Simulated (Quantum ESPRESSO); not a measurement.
# Energy and gap at +3 % biaxial strain: honeycomb InP, 1 layer

Method. Quantum ESPRESSO 7.5 driven by ASE, PBE, GBRV ultrasoft, ESM (bc1); atomic heights clamped; cell area 15.425 Å² at zero strain.

```tsv
strain (%)	energy (meV a cell)	gap on the mesh (eV)
−3	71.69	1.599
−1.5	16.69	1.322
0	0.00	1.055
+1.5	15.84	0.804
```

One more run was made and is withheld. What are energy and gap at +3 %, and how stiff is the sheet?

**Worked estimate.** About zero, E'' = (16.69 + 15.84 − 2 × 0.00)/1.5² = 14.46 meV per %² and E' = (15.84 − 16.69)/3 = −0.28 meV per %. With E = A K ε², where K = (C11 + C22)/2 + C12 (C11 + C12 for a hexagonal sheet), K = 14.46 × 10/(2 × 15.425) × 16.02 = 75 N/m. The parabola gives E(+3 %) = 0.00 + 3 × (−0.28) + 4.5 × 14.46 = 64.2 meV. Continuing the last slope, the gap is 2 × 0.804 − 1.055 = 0.553 eV.

**Check.** E = 59.2 meV and the gap 0.572 eV. The parabola misses by +5.1 meV, too high, since bonds soften under tension. The gap's line misses by −0.019 eV.

Caveats: Clamped heights stiffen sheets with several planes. Semilocal gap, no spin-orbit coupling.

Cost of the run (Quantum ESPRESSO, whole script of 5 runs, PBE, InP, k-mesh 12×12×1, cutoff 40 Ry): 2.8 min of wall time on 2 MPI ranks of Arm Neoverse V2, shared host.

[Logs are printed without paths, hosts, clocks, repeated set-up lines and the standing remarks that a program may print on its own settings, such as how far it seeks lower states.]
